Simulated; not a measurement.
# Simulated STM of Fe monolayer on Pt(111), started antiferromagnetic

Wanted: filled- and empty-state images of Fe monolayer on Pt(111), started antiferromagnetic.

Calculated with an electronic-structure code; plane-wave DFT, PBE, built-in PAW, in the first sound run; inputs show where later runs differ.

### Step 1. Starting point

The cell holds 10 atoms: 8 Pt and 2 Fe. Its edges and angles: a = 5.544 Å, b = 2.772 Å, c = 26.013 Å, α = 90.0°, β = 90.0°, γ = 60.0°. Vacuum lies along c.

### Step 2. Relaxing the slab

The structure is relaxed first, because levels and dipoles at a surface follow the positions of the outer atoms.

Input file input.yaml:

```yaml
crystal:
  lattice:
    - [5.5437171645, 0.0, 0.0]
    - [1.3859292911, 2.4004999479, 0.0]
    - [0.0, 0.0, 26.012913167]
  atoms:
    - { symbol: Pt, position: [0.33333333, 0.66666667, 0.3267607878] }
    - { symbol: Pt, position: [0.83333333, 0.66666667, 0.3267607878] }
    - { symbol: Pt, position: [0.0, 0.0, 0.4137642326] }
    - { symbol: Pt, position: [0.5, 0.0, 0.4137642326] }
    - { symbol: Pt, position: [0.16666667, 0.33333333, 0.5007676775] }
    - { symbol: Pt, position: [0.66666667, 0.33333333, 0.5007676775] }
    - { symbol: Pt, position: [0.33333333, 0.66666667, 0.5877711223] }
    - { symbol: Pt, position: [0.83333333, 0.66666667, 0.5877711223] }
    - { symbol: Fe, position: [0.0, 0.0, 0.6732392122], spin: 3.0 }
    - { symbol: Fe, position: [0.5, 0.0, 0.6732392122], spin: -3.0 }
magnetization:
  spin_polarized: true
kpoints:
  mp_grid: { grid: [6, 11, 1] }
hamiltonian:
  xc: pbe
scf:
  occupations: { method: fermi_dirac, width: 0.1 }
  convergence: { dr2_threshold: 1.0e-08 }
efield:
  axis: 3
  dipole_correction: true
  ramp_position: 0.97
  ramp_width: 0.06
relax:
  f_tol: 0.015
  max_steps: 90
  constraints: [{ sites: [0, 1, 2, 3] }]
output:
  write_potential: true
  write_density: true
  volumetric_format: npy
```

Launch:

```sh
> dft run input.yaml --threads 4 --pin off --max-ram 12288MiB --backend cpu --events-out ev --progress --plain --runs-dir out
```

Planned after this: images and spectra; another functional: hamiltonian.xc = "lda"; another functional: hamiltonian.xc = "r2scan"; varying the input; the same run with other settings. Settings of the main run: cutoff 420 eV, 12×24×1 k-mesh, Fermi-Dirac occupations, smearing width 0.05 eV, collinear spin, surface Fe monolayer on Pt(111), started antiferromagnetic, biases (-0.1, -0.5, -1, 0.1, 0.5, 1) V, heights (3.5) Å, PAW set soft 2, starting moments 0 0 0 0 0 0 0 0 3 -3 μB.

In doubt: warnings of the run leave room for a lower electronic state, so energies may not be the lowest and differences between runs may mislead.

**Question.** What will these runs give for the filled states, sample bias -1 V, setpoint the mean density at 3.5 Å; empty states, sample bias +0.1 V, setpoint the mean density at 3.5 Å; and empty states, sample bias +1 V, setpoint the mean density at 3.5 Å?

The bright spots lie over Pt in the filled states and over Pt or, by bias and height, over Fe in the empty states, with corrugations from 0.0044 to 0.056 Å. Between 3 and 5 Å the density falls as exp(−2κz) with κ from 1.06 to 1.22 Å⁻¹, so the current drops by a factor of 8.3 to 12 per ångström. A spin-polarised tip changes the corrugation; over all biases run the largest change is from 0.014 to 0.15 Å. Atoms of opposite moment, alike to a plain tip, then look different.

| Quantity | Value |
| --- | --- |
| work function | 4.66 eV |
| filled states, sample bias -0.1 V, setpoint the mean density at 3.5 Å | corrugation 0.020 Å, highest over Pt |
| filled states, sample bias -0.5 V, setpoint the mean density at 3.5 Å | corrugation 0.0075 Å, too flat to name a site |
| filled states, sample bias -1 V, setpoint the mean density at 3.5 Å | corrugation 0.0044 Å, too flat to name a site |
| empty states, sample bias +0.1 V, setpoint the mean density at 3.5 Å | corrugation 0.056 Å, highest over Pt |
| empty states, sample bias +0.5 V, setpoint the mean density at 3.5 Å | corrugation 0.032 Å, highest over Pt |
| empty states, sample bias +1 V, setpoint the mean density at 3.5 Å | corrugation 0.014 Å, highest over Fe |

Windows of 0.1 eV or less hold few states of the mesh, so their images are sensitive to sampling. The Tersoff-Hamann model takes an s-wave tip and leaves out forces between tip and sample. The in-plane cell was held at the value typed in, not relaxed. The program found another magnetic order that lies lower in at least one run, so the order shown is not the ground state. Spin-orbit coupling is left out, which matters for the bands of elements this heavy. The program flags that a lower electronic or magnetic state may exist in some of these runs, so differences between them are in doubt.

Wall times in the study that this comes from, which may hold more runs than are used here (FePt4, 10 atoms), all on 4 threads of Arm Neoverse V1, shared host:

| run | level | k-mesh | cutoff | wall time |
| --- | --- | --- | --- | --- |
| relaxation of atoms | PBE, spin-polarised | 6×11×1 | 420 eV | 8.2 min |
| SCF and DOS | PBE, spin-polarised | 12×24×1 | 420 eV | 14 min |
| SCF | LDA, spin-polarised | 12×24×1 | 420 eV | 15 min |
| SCF | r2SCAN, spin-polarised | 12×24×1 | 500 eV | 1.7 h |
| SCF (altered settings) | PBE, spin-polarised | 3×6×1 | 420 eV | 60 s |
| SCF (ended with an error) | PBE, spin-polarised | 12×24×1 | – | 2.3 s |

[Logs are printed without paths, hosts, clocks, repeated set-up lines and the standing remarks that a program may print on its own settings, such as how far it seeks lower states.]

[Hosts, paths, dates, database ids (printed as entryN), source tags and the programs' standing remarks are cut or masked in the printed files.]
